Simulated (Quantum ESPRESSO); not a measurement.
# The valence band of AuCu3 as photoemission sees it, part 6 of 11

Aim: the valence spectrum of AuCu3 from He I to hard X-rays, and which orbitals make each feature. Spin–orbit coupling is left out of the bands throughout.

Quantum ESPRESSO 7.5; DFT, LDA, plane waves, ultrasoft GBRV pseudopotentials, scalar-relativistic (the session's first sound run).

So far. Step 5 (The base run: bands): Of the bands kept, 3 cross the Fermi level on this path. Step 6 (With PBEsol: self-consistent run): The run ends at a pressure of -3.33 GPa.

## (7) With PBEsol: levels for the DOS

Level of this step: DFT, PBEsol, plane waves, ultrasoft GBRV pseudopotentials, scalar-relativistic (Quantum ESPRESSO).

The levels for the density of states are solved on the fixed potential, without another SCF cycle.

The input, nscf.in:

```
&control
  calculation = 'nscf'
  prefix = 'pes'
  outdir = './tmp'
  pseudo_dir = './pp'
  verbosity = 'high'
/
&system
  ibrav = 0
  nat = 4
  ntyp = 2
  ecutwfc = 40.0
  ecutrho = 200.0
  occupations = 'smearing'
  nbnd = 46
  smearing = 'fd'
  degauss = 0.00367
/
&electrons
  conv_thr = 2.4e-08
  mixing_beta = 0.5
  electron_maxstep = 120
  diago_full_acc = .true.
/
ATOMIC_SPECIES
Au 196.9666 au_pbesol_v1.uspp.F.UPF
Cu 63.5460 cu_pbesol_v1.2.uspp.F.UPF
CELL_PARAMETERS angstrom
 3.740000000 0.000000000 0.000000000
 0.000000000 3.740000000 0.000000000
 0.000000000 0.000000000 3.740000000
ATOMIC_POSITIONS crystal
Au 0.000000000 0.000000000 0.000000000
Cu 0.500000000 0.500000000 0.000000000
Cu 0.500000000 0.000000000 0.500000000
Cu 0.000000000 0.500000000 0.500000000
K_POINTS automatic
14 14 14 0 0 0
```

The run is started by

```bash
$ OMP_NUM_THREADS=1 mpirun -n 4 pw.x -nk 4 -in nscf.in > nscf.out
```

The log of the run:

```text
[banner, memory and clock lines left out]
Program PWSCF v.7.5 starts

          URL

     Atomic positions and unit cell read from directory:
     ./tmp/pes.save/

     Message from routine setup:
     using ibrav=0 with symmetry is DISCOURAGED, use correct ibrav instead

     G-vector sticks info

     bravais-lattice index     =            0
     lattice parameter (alat)  =       7.0676  a.u.
     unit-cell volume          =     353.0298 (a.u.)^3
     number of atoms/cell      =            4
     number of atomic types    =            2
     number of electrons       =        68.00
     number of Kohn-Sham states=           46
     kinetic-energy cutoff     =      40.0000  Ry
     charge density cutoff     =     200.0000  Ry
     Exchange-correlation= SLA  PW   PSX  PSC
                           (   1   4  10   8   0   0   0)

     celldm(1)=   7.067576  celldm(2)=   0.000000  celldm(3)=   0.000000
     celldm(4)=   0.000000  celldm(5)=   0.000000  celldm(6)=   0.000000

     crystal axes: (cart. coord. in units of alat)
               a(1) = (   1.000000   0.000000   0.000000 )
               a(2) = (   0.000000   1.000000   0.000000 )
               a(3) = (   0.000000   0.000000   1.000000 )

     reciprocal axes: (cart. coord. in units 2 pi/alat)
               b(1) = (  1.000000  0.000000  0.000000 )
               b(2) = (  0.000000  1.000000  0.000000 )
               b(3) = (  0.000000  0.000000  1.000000 )

     PseudoPot. # 1 for Au read from file:
     ./pp/au_pbesol_v1.uspp.F.UPF
     Pseudo is Ultrasoft + core correction, Zval = 11.0
     Generated by new atomic code, or converted to UPF format
     Using radial grid of  985 points,  7 beta functions with:
                l(1) =   0
                l(2) =   0
                l(3) =   1
                l(4) =   1
                l(5) =   2
                l(6) =   2
                l(7) =   3
     Q(r) pseudized with  6 coefficients,  rinner =    1.900   1.900   1.900
                                                       1.900   1.900   1.900
                                                       1.900

     PseudoPot. # 2 for Cu read from file:
     ./pp/cu_pbesol_v1.2.uspp.F.UPF
     Pseudo is Ultrasoft + core correction, Zval = 19.0
     Generated by new atomic code, or converted to UPF format
     Using radial grid of  867 points,  6 beta functions with:
                l(1) =   0
                l(2) =   0
                l(3) =   1
                l(4) =   1
                l(5) =   2
                l(6) =   2
     Q(r) pseudized with  8 coefficients,  rinner =    1.150   1.150   1.150
                                                       1.150   1.150

     atomic species   valence    mass     pseudopotential
     Au               11.00   196.96660     Au( 1.00)
     Cu               19.00    63.54600     Cu( 1.00)

     48 Sym. Ops., with inversion, found

                                    s                        frac. trans.

      isym =  1     identity

 cryst.   s( 1) = (     1          0          0      )
                  (     0          1          0      )
                  (     0          0          1      )

 cart.    s( 1) = (  1.0000000  0.0000000  0.0000000 )
                  (  0.0000000  1.0000000  0.0000000 )
                  (  0.0000000  0.0000000  1.0000000 )

      isym =  2     180 deg rotation - cart. axis [0,0,1]

 cryst.   s( 2) = (    -1          0          0      )
                  (     0         -1          0      )
                  (     0          0          1      )

 cart.    s( 2) = ( -1.0000000  0.0000000  0.0000000 )
                  (  0.0000000 -1.0000000  0.0000000 )
                  (  0.0000000  0.0000000  1.0000000 )

      isym =  3     180 deg rotation - cart. axis [0,1,0]

 cryst.   s( 3) = (    -1          0          0      )
                  (     0          1          0      )
                  (     0          0         -1      )

 cart.    s( 3) = ( -1.0000000  0.0000000  0.0000000 )
                  (  0.0000000  1.0000000  0.0000000 )
                  (  0.0000000  0.0000000 -1.0000000 )

      isym =  4     180 deg rotation - cart. axis [1,0,0]

 cryst.   s( 4) = (     1          0          0      )
                  (     0         -1          0      )
                  (     0          0         -1      )

 cart.    s( 4) = (  1.0000000  0.0000000  0.0000000 )
                  (  0.0000000 -1.0000000  0.0000000 )
                  (  0.0000000  0.0000000 -1.0000000 )

      isym =  5     180 deg rotation - cart. axis [1,1,0]

 cryst.   s( 5) = (     0          1          0      )
[...]
cart.    s( 5) = (  0.0000000  1.0000000  0.0000000 )
[...]
isym =  6     180 deg rotation - cart. axis [1,-1,0]

 cryst.   s( 6) = (     0         -1          0      )
[...]
cart.    s( 6) = (  0.0000000 -1.0000000  0.0000000 )
[...]
isym =  7      90 deg rotation - cart. axis [0,0,-1]

 cryst.   s( 7) = (     0         -1          0      )
[...]
cart.    s( 7) = (  0.0000000  1.0000000  0.0000000 )
[...]
isym =  8      90 deg rotation - cart. axis [0,0,1]

 cryst.   s( 8) = (     0          1          0      )
[...]
cart.    s( 8) = (  0.0000000 -1.0000000  0.0000000 )
[...]
isym =  9     180 deg rotation - cart. axis [1,0,1]

 cryst.   s( 9) = (     0          0          1      )
[...]
cart.    s( 9) = (  0.0000000  0.0000000  1.0000000 )
[...]
isym = 10     180 deg rotation - cart. axis [-1,0,1]

 cryst.   s(10) = (     0          0         -1      )
[...]
cart.    s(10) = (  0.0000000  0.0000000 -1.0000000 )
[...]
isym = 11      90 deg rotation - cart. axis [0,1,0]

 cryst.   s(11) = (     0          0         -1      )
[...]
cart.    s(11) = (  0.0000000  0.0000000  1.0000000 )
[...]
isym = 12      90 deg rotation - cart. axis [0,-1,0]

 cryst.   s(12) = (     0          0          1      )
[...]
cart.    s(12) = (  0.0000000  0.0000000 -1.0000000 )
[...]
isym = 13     180 deg rotation - cart. axis [0,1,1]

 cryst.   s(13) = (    -1          0          0      )
[...]
cart.    s(13) = ( -1.0000000  0.0000000  0.0000000 )
[...]
isym = 14     180 deg rotation - cart. axis [0,1,-1]

 cryst.   s(14) = (    -1          0          0      )
[...]
cart.    s(14) = ( -1.0000000  0.0000000  0.0000000 )
[...]
Computing kpt #:    29  of    30 on this pool

     Computing kpt #:    30  of    30 on this pool

     ethr =  3.53E-11,  avg # of iterations = 44.5

     End of band structure calculation

          k = 0.0000 0.0000 0.0000 (  1503 PWs)   bands (ev):

   -96.1650 -96.1564 -96.1564 -53.7357 -53.7357 -53.7357 -53.7093 -53.7093
   -53.7093 -53.6847 -53.6847 -53.6847   6.1367   9.4479   9.4479  10.2923
    10.2923  10.2923  11.3147  12.7906  12.7906  12.7906  13.6624  13.6624
    14.2664  14.3093  14.3093  14.4257  14.4257  14.4257  14.5587  14.5587
    14.5587  17.0878  17.0878  17.0878  21.9680  23.4589  23.4589  26.8813
    26.8813  26.8813  28.8005  28.8005  28.8005  33.9192

     occupation numbers
     1.0000   1.0000   1.0000   1.0000   1.0000   1.0000   1.0000   1.0000
     1.0000   1.0000   1.0000   1.0000   1.0000   1.0000   1.0000   1.0000
     1.0000   1.0000   1.0000   1.0000   1.0000   1.0000   1.0000   1.0000
     1.0000   1.0000   1.0000   1.0000   1.0000   1.0000   1.0000   1.0000
     1.0000   0.0000   0.0000   0.0000   0.0000   0.0000   0.0000   0.0000
     0.0000   0.0000   0.0000   0.0000   0.0000   0.0000

          k = 0.0000 0.0000 0.0714 (  1499 PWs)   bands (ev):

   -96.1649 -96.1565 -96.1564 -53.7353 -53.7353 -53.7351 -53.7094 -53.7094
   -53.7093 -53.6854 -53.6850 -53.6850   6.1987   9.4716   9.4782  10.3052
    10.3074  10.3074  11.3299  12.7734  12.8028  12.8028  13.6407  13.6698
    14.2493  14.2823  14.2940  14.3360  14.3360  14.4257  14.4726  14.4726
    14.5586  16.7154  17.2936  17.2936  22.1529  23.4360  23.7641  26.7759
    26.8498  26.8498  28.4455  28.6578  28.6578  33.8111

     occupation numbers
     1.0000   1.0000   1.0000   1.0000   1.0000   1.0000   1.0000   1.0000
[...]
0.0000   0.0000   0.0000   0.0000   0.0000   0.0000

          k = 0.0000 0.0000 0.1429 (  1478 PWs)   bands (ev):

[...]
26.6000  26.6000  27.6353  28.5179  28.5179  33.5666

     occupation numbers
[...]
0.0000   0.0000   0.0000   0.0000   0.0000   0.0000

          k = 0.0000 0.0000 0.2143 (  1494 PWs)   bands (ev):

[...]
25.9673  26.1980  26.8636  28.7575  28.7575  33.2933

     occupation numbers
[...]
0.0000   0.0000   0.0000   0.0000   0.0000   0.0000

          k = 0.0000 0.0000 0.2857 (  1502 PWs)   bands (ev):

[...]
25.6290  25.9159  27.9662  29.3305  29.3305  33.0502

     occupation numbers
[...]
0.0000   0.0000   0.0000   0.0000   0.0000   0.0000

          k = 0.0000 0.0000 0.3571 (  1518 PWs)   bands (ev):

[...]
24.8651  25.7071  29.7068  30.1188  30.1188  32.8646

     occupation numbers
[...]
0.0000   0.0000   0.0000   0.0000   0.0000   0.0000

          k = 0.0000 0.0000 0.4286 (  1502 PWs)   bands (ev):

[...]
24.2156  25.5831  31.0599  31.0599  31.3865  32.7494

     occupation numbers
[...]
0.0000   0.0000   0.0000   0.0000   0.0000   0.0000

          k = 0.0000 0.0000-0.5000 (  1510 PWs)   bands (ev):

[...]
23.7311  25.5422  32.0440  32.0440  32.1885  32.1885

     occupation numbers
[...]
0.0000   0.0000   0.0000   0.0000   0.0000   0.0000

          k = 0.0000 0.0714 0.0714 (  1498 PWs)   bands (ev):

[...]
occupation numbers
[...]
k = 0.0000 0.0714 0.1429 (  1490 PWs)   bands (ev):

[...]
occupation numbers
[...]
k = 0.0000 0.0714 0.2143 (  1487 PWs)   bands (ev):

[...]
occupation numbers
[...]
k = 0.0000 0.0714 0.2857 (  1496 PWs)   bands (ev):

[...]
occupation numbers
[...]
k = 0.0000 0.0714 0.3571 (  1503 PWs)   bands (ev):

[...]
occupation numbers
[...]
k = 0.0000 0.0714 0.4286 (  1497 PWs)   bands (ev):

[...]
occupation numbers
[...]
k = 0.0000 0.0714-0.5000 (  1504 PWs)   bands (ev):

[...]
occupation numbers
[...]
k = 0.0000 0.1429 0.1429 (  1496 PWs)   bands (ev):

[...]
occupation numbers
[...]
k = 0.0000 0.1429 0.2143 (  1495 PWs)   bands (ev):

[...]
k = 0.0000 0.1429 0.2857 (  1501 PWs)   bands (ev):

[...]
k = 0.0000 0.1429-0.5000 (  1504 PWs)   bands (ev):

[...]
k = 0.0000 0.2143-0.5000 (  1514 PWs)   bands (ev):

[...]
k = 0.0000 0.2857-0.5000 (  1514 PWs)   bands (ev):

[...]
k = 0.0000 0.3571-0.5000 (  1520 PWs)   bands (ev):

[...]
k = 0.0000 0.4286-0.5000 (  1508 PWs)   bands (ev):

[...]
k = 0.0000-0.5000-0.5000 (  1516 PWs)   bands (ev):

[...]
k = 0.0714 0.0714-0.5000 (  1502 PWs)   bands (ev):

[...]
k = 0.0714 0.1429-0.5000 (  1508 PWs)   bands (ev):

[...]
k = 0.0714 0.2143-0.5000 (  1512 PWs)   bands (ev):

[...]
k = 0.0714 0.2857-0.5000 (  1514 PWs)   bands (ev):

[...]
k = 0.0714 0.3571-0.5000 (  1520 PWs)   bands (ev):

[...]
k = 0.0714 0.4286-0.5000 (  1520 PWs)   bands (ev):

[...]
k = 0.0714-0.5000-0.5000 (  1516 PWs)   bands (ev):

[...]
k = 0.1429 0.1429 0.3571 (  1514 PWs)   bands (ev):

[...]
k = 0.1429 0.1429 0.4286 (  1507 PWs)   bands (ev):

[...]
occupation numbers
[...]
k = 0.1429 0.1429-0.5000 (  1510 PWs)   bands (ev):

[...]
occupation numbers
[...]
k = 0.1429 0.2143 0.2143 (  1503 PWs)   bands (ev):

[...]
occupation numbers
[...]
k = 0.1429 0.2143 0.2857 (  1507 PWs)   bands (ev):

[...]
occupation numbers
[...]
k = 0.1429 0.2143 0.3571 (  1510 PWs)   bands (ev):

[...]
27.1119  28.0722  28.5553  29.4443  30.4997  30.9560

     occupation numbers
[...]
0.0000   0.0000   0.0000   0.0000   0.0000   0.0000

          k = 0.1429 0.2143 0.4286 (  1509 PWs)   bands (ev):

[...]
27.3290  27.6108  28.0064  29.0588  31.4471  32.0972

     occupation numbers
[...]
0.0000   0.0000   0.0000   0.0000   0.0000   0.0000

          k = 0.1429 0.2143-0.5000 (  1514 PWs)   bands (ev):

[...]
27.0575  27.2739  28.0549  28.7148  31.8749  32.8667

     occupation numbers
[...]
0.0000   0.0000   0.0000   0.0000   0.0000   0.0000

          k = 0.1429 0.2857 0.2857 (  1514 PWs)   bands (ev):

[...]
28.3623  28.3688  28.7112  28.7118  30.0973  31.4860

     occupation numbers
[...]
1.0000   1.0000   1.0000   1.0000   1.0000   1.0000   1.0000   1.0000
     1.0000   1.0000   1.0000   1.0000   1.0000   1.0000   1.0000   1.0000
     1.0000   0.0733   0.0012   0.0000   0.0000   0.0000   0.0000   0.0000
     0.0000   0.0000   0.0000   0.0000   0.0000   0.0000

          k = 0.1429 0.2857 0.3571 (  1510 PWs)   bands (ev):

   -96.1616 -96.1585 -96.1576 -53.7348 -53.7263 -53.7215 -53.7156 -53.7109
   -53.7064 -53.6986 -53.6910 -53.6858   8.5547   9.9014  10.2028  10.5407
    10.7499  10.9671  11.6196  12.3815  12.5986  12.6524  12.8619  12.9554
    13.0673  13.2898  13.4787  13.6096  13.6817  14.0759  14.1894  14.2227
    14.2268  15.3828  16.7080  19.1576  20.2287  22.8173  24.3688  25.9801
    27.6300  28.4361  28.8270  29.90
```

It took 25 s on 4 MPI ranks of Intel Xeon at 2.60GHz (Ice Lake), shared host.

Numbers from this step:

| Property | Result |
| --- | --- |
| Fermi energy | 15.95 eV |

(Continued in part 7 of 11.)

[Logs are printed without paths, hosts, clocks, repeated set-up lines and the standing remarks that a program may print on its own settings, such as how far it seeks lower states.]

[Hosts, paths, dates, database ids (printed as entryN), source tags and the programs' standing remarks are cut or masked in the printed files.]

[Maps of the electrostatic potential energy from the unnamed code leave out the sawtooth potential of an applied field or a dipole correction, so their vacuum need not be flat; work functions include it.]

[Peak lists hold at most the 14 tallest peaks of each spectrum; further lines can be left out.]
